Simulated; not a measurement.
# Simulated STM of Pt(111)-(2x2)-S, hcp site, part 2 of 2

Wanted: filled- and empty-state images of Pt(111)-(2x2)-S, hcp site.

Plane-wave DFT, PBE, built-in PAW (the session's first sound run).

So far, work function, upper face (eV): step 2 (relaxation) 4.99; step 3 (band densities for the images) 4.97.

### 4. Another functional: hamiltonian.xc = "rpbe"

This step: plane-wave DFT, RPBE, built-in PAW; Tersoff-Hamann images, but for the change named below.

The geometry is kept and the functional is RPBE; other changes against the main runs: but for the change named below files.

The input, input.yaml:

```yaml
crystal:
  lattice:
    - [5.5437171645, 0.0, 0.0]
    - [2.7718585823, 4.8009998959, 0.0]
    - [0.0, 0.0, 25.6549427156]
  atoms:
    - { symbol: Pt, position: [0.0, 0.0, 0.3313201707] }
    - { symbol: Pt, position: [0.0, 0.5, 0.3313201707] }
    - { symbol: Pt, position: [0.5, 0.0, 0.3313201707] }
    - { symbol: Pt, position: [0.5, 0.5, 0.3313201707] }
    - { symbol: Pt, position: [0.1666666667, 0.1666666667, 0.4195375984] }
    - { symbol: Pt, position: [0.1666666667, 0.6666666667, 0.4195375984] }
    - { symbol: Pt, position: [0.6666666667, 0.1666666667, 0.4195375984] }
    - { symbol: Pt, position: [0.6666666667, 0.6666666667, 0.4195375984] }
    - { symbol: Pt, position: [0.3333333333, 0.3333333333, 0.5089392465] }
    - { symbol: Pt, position: [0.3362870194, 0.8318564903, 0.5104331353] }
    - { symbol: Pt, position: [0.8318564903, 0.3362870194, 0.5104331353] }
    - { symbol: Pt, position: [0.8318564903, 0.8318564903, 0.5104331353] }
    - { symbol: Pt, position: [0.0, 0.0, 0.5988514357] }
    - { symbol: Pt, position: [-0.0070612246, 0.5035306123, 0.6037900401] }
    - { symbol: Pt, position: [0.5035306123, -0.0070612246, 0.6037900401] }
    - { symbol: Pt, position: [0.5035306123, 0.5035306123, 0.6037900401] }
    - { symbol: S, position: [0.3333333333, 0.3333333333, 0.6655586489] }
kpoints:
  mp_grid: { grid: [12, 12, 1] }
hamiltonian:
  xc: rpbe
scf:
  occupations: { method: fermi_dirac, width: 0.05 }
  convergence: { dr2_threshold: 1.0e-09 }
  n_extra_bands: 33
efield:
  axis: 3
  dipole_correction: true
  ramp_position: 0.97
  ramp_width: 0.06
output:
  band_densities: [{ e_range: [-0.7, 0] }, { e_range: [0, 0.7] }]
  write_potential: true
  write_density: true
  volumetric_format: npy
```

On the command line:

```bash
> dft run input.yaml --threads 4 --pin off --max-ram 12288MiB --backend cpu --events-out ev --progress --plain --runs-dir out
```

It took 1.8 min on 4 threads of Arm Neoverse V2, shared host; peak memory 3.9 GiB; 7.1 min of CPU time.

Numbers from this step:

| Quantity | Value |
| --- | --- |
| energy at zero smearing | -201491.4787 eV |
| work function, upper face | 4.867 eV |
| work function, lower face | 5.524 eV |
| dipole along the normal | 0.09661 e·Å |
| decay constant at -0.7 V | 1.331 Å⁻¹ |
| decay constant at +0.7 V | 1.215 Å⁻¹ |
| step between the vacuum levels | -0.6568 eV |

Tip height over the top atom over a1 and a2. Constant current at the density 4.187e-05 e/Å^3, sample bias -0.7 V.

Ten even steps from '_' (1.69 Å) to '@' (2.96 Å):
```
--------------======++++======----------
----------::::::--------------::::::----
----------::::::::::::::::::::::::::::--
--======----::::..................::::--
====++++====--::::..____________..::::--
++++******++++==--::..__________..::--==
++****####****++==--::..________..::--==
****##########****==--::..______..::--==
**####%%%%%%%%####**++--::..____..::--++
**##%%%%@@@@@@%%%%##**++--::..__..::--++
**##%%%%@@@@@@@@%%%%##**==--::....::--==
**##%%%%@@@@@@@@@@%%%%##**==--::..::--==
++**##%%@@@@@@@@@@@@%%##**++==::::::::==
++**##%%@@@@@@@@@@@@@@%%##**++--::::::--
==++**##%%@@@@@@@@@@@@%%##**++==--::::--
--==**####%%@@@@@@@@@@%%####**==--------
--==++**####%%%%%%%%%%%%####**++==------
----==++****####%%%%%%####****++==------
------====++****########****++====------
----------==++++**********++++==--------
```
Columns: a1 from 0 to 0.95; rows upwards: a2 from 0 to 0.95.

The work function comes to 4.87 eV, -0.10 eV from the first level.

### 5. Another functional: hamiltonian.xc = "lda"

This step: plane-wave DFT, LDA, built-in PAW; Tersoff-Hamann images, but for the change named below.

The geometry is kept and the functional is LDA; other changes against the main runs: but for the change named below files.

Edit input.yaml of step 4 so:

```diff
@@ -26,3 +26,3 @@
 hamiltonian:
-  xc: rpbe
+  xc: lda
 scf:
```

Elapsed: 1.8 min, on 4 threads; peak memory 3.9 GiB; 7.2 min of CPU time.

This step gave:

* energy at zero smearing: -196784.3048 eV
* work function, upper face: 5.242 eV
* work function, lower face: 6.078 eV
* dipole along the normal: 0.1230 e·Å
* decay constant at -0.7 V: 1.378 Å⁻¹
* decay constant at +0.7 V: 1.268 Å⁻¹
* step between the vacuum levels: -0.8364 eV

Tip height over the top atom over a1 and a2. Constant current at the density 3.661e-05 e/Å^3, sample bias -0.7 V.

Ten even steps from '_' (1.72 Å) to '@' (2.95 Å):
```
--------------======++++======----------
----------::::::--------------::::::----
----------::::::..::::::::::::..::::::--
--======----::::..................::::--
====++++====--::....____________....::--
==++++**++++====--::..__________..::--==
++************++==--::..________..::--==
++**##########**++==--::..______..::--==
**####%%%%%%%%####**++--::..____..::--++
**##%%%%@@@@@@%%%%##**++--::..__..::--++
**##%%%%@@@@@@@@%%%%##**==--::....::--==
++##%%%%@@@@@@@@@@%%%%##++==--......--==
++**##%%@@@@@@@@@@@@%%##**++==::::::::==
==**##%%@@@@@@@@@@@@@@%%##**==--::::::--
==++**##%%@@@@@@@@@@@@%%##**++==--::::--
--==++**##%%@@@@@@@@@@%%##**++==--------
--==++****##%%%%%%%%%%%%##****++==------
----==++++**####%%%%%%####**++++==------
------====++****########****++====------
----------====++++******++++====--------
```
Columns: a1 from 0 to 0.95; rows upwards: a2 from 0 to 0.95.

The work function comes to 5.24 eV, +0.27 eV from the first level.

### 6. The same run with other settings

This step: plane-wave DFT, PBE, built-in PAW; Tersoff-Hamann images.

A run with a changed input: it repeats the earlier run that gave the images with kpoints.mp_grid.grid from [12, 12, 1] to [3, 3, 1]; its output block differs too.

Edit input.yaml of step 5 so:

```diff
@@ -24,5 +24,5 @@
 kpoints:
-  mp_grid: { grid: [12, 12, 1] }
+  mp_grid: { grid: [3, 3, 1] }
 hamiltonian:
-  xc: lda
+  xc: pbe
 scf:
```

Elapsed: 16 s, on 4 threads; peak memory 1.8 GiB.

| quantity | this run | earlier run | difference |
| --- | --- | --- | --- |
| work function, upper face (eV) | 4.950 | 4.971 | -0.021 |
| work function, lower face (eV) | 5.670 | 5.689 | -0.019 |
| dipole along the normal (e·Å) | 0.1059 | 0.1056 | 3.3e-4 |
| decay constant at -0.7 V (Å⁻¹) | 1.342 | 1.345 | -0.0028 |
| corrugation at -0.7 V, setpoint from 2.5 Å (Å) | 1.190 | 1.269 | -0.079 |
| decay constant at +0.7 V (Å⁻¹) | 1.243 | 1.231 | 0.011 |

What moves beyond 0.01 in its unit (for the dipole 0.5 % and 5e-5 e·Å, for corrugations under 0.1 Å a tenth of their size): corrugation at -0.7 V, setpoint from 2.5 Å (-0.0795 Å), work function, upper face (-0.0209 eV), work function, lower face (-0.0186 eV) and decay constant at +0.7 V (+0.0112 Å⁻¹).

The change shows in the results, which are not taken further.

### 7. Varying the input

An input spoilt on purpose, to show how the run answers: it repeats the earlier run that gave the images with crystal.atoms[0].symbol from Pt to pt, and scf.max_iter set to 75; its output block differs too.

Edit input.yaml of step 6 so:

```diff
@@ -6,3 +6,3 @@
   atoms:
-    - { symbol: Pt, position: [0.0, 0.0, 0.3313201707] }
+    - { symbol: pt, position: [0.0, 0.0, 0.3313201707] }
     - { symbol: Pt, position: [0.0, 0.5, 0.3313201707] }
@@ -24,3 +24,3 @@
 kpoints:
-  mp_grid: { grid: [3, 3, 1] }
+  mp_grid: { grid: [12, 12, 1] }
 hamiltonian:
@@ -31,2 +31,3 @@
   n_extra_bands: 33
+  max_iter: 75
 efield:
```

Wall time 0.02 s (4 threads); peak memory 0.02 GiB.

The program refused the input before any cycle.

The program's message: “Error: YAML parse error: error: line 7 column 17: `pt` is not an element symbol (H … Og, case-exact)”

The fault put into the input: an unknown element.

### 8. What came out

```yaml
work_function: 4.97 eV
filled_states_sample_bias_minus_0p2_v_setpoint_the_mean_density_at_2p5_a: corrugation 1.0 Å, highest over S
filled_states_sample_bias_minus_0p2_v_setpoint_the_mean_density_at_4_a: corrugation 0.61 Å, highest over S
filled_states_sample_bias_minus_0p7_v_setpoint_the_mean_density_at_2p5_a: corrugation 1.3 Å, highest over S
filled_states_sample_bias_minus_0p7_v_setpoint_the_mean_density_at_4_a: corrugation 0.86 Å, highest over S
filled_states_sample_bias_minus_1p5_v_setpoint_the_mean_density_at_2p5_a: corrugation 1.2 Å, highest over S
filled_states_sample_bias_minus_1p5_v_setpoint_the_mean_density_at_4_a: corrugation 0.84 Å, highest over S
empty_states_sample_bias_plus_0p2_v_setpoint_the_mean_density_at_4_a: corrugation 0.62 Å, highest over S
empty_states_sample_bias_plus_0p7_v_setpoint_the_mean_density_at_4_a: corrugation 0.68 Å, highest over S
empty_states_sample_bias_plus_1p5_v_setpoint_the_mean_density_at_2p5_a: corrugation 1.4 Å, highest over S
empty_states_sample_bias_plus_1p5_v_setpoint_the_mean_density_at_4_a: corrugation 0.72 Å, highest over S
```

The bright spots lie over S in the filled states and over S in the empty states, with corrugations from 0.61 to 1.4 Å. Between 3 and 5 Å the density falls as exp(−2κz) with κ from 1.18 to 1.38 Å⁻¹, so the current drops by a factor of 11 to 16 per ångström. The Tersoff-Hamann model takes an s-wave tip and leaves out forces between tip and sample. Images nearer than 3 Å are at the edge of what it can describe. The in-plane cell was held at the value typed in, not relaxed. Spin-orbit coupling is left out, which matters for the bands of elements this heavy.

[Logs are printed without paths, hosts, clocks, repeated set-up lines and the standing remarks that a program may print on its own settings, such as how far it seeks lower states.]

[Hosts, paths, dates, database ids (printed as entryN), source tags and the programs' standing remarks are cut or masked in the printed files.]
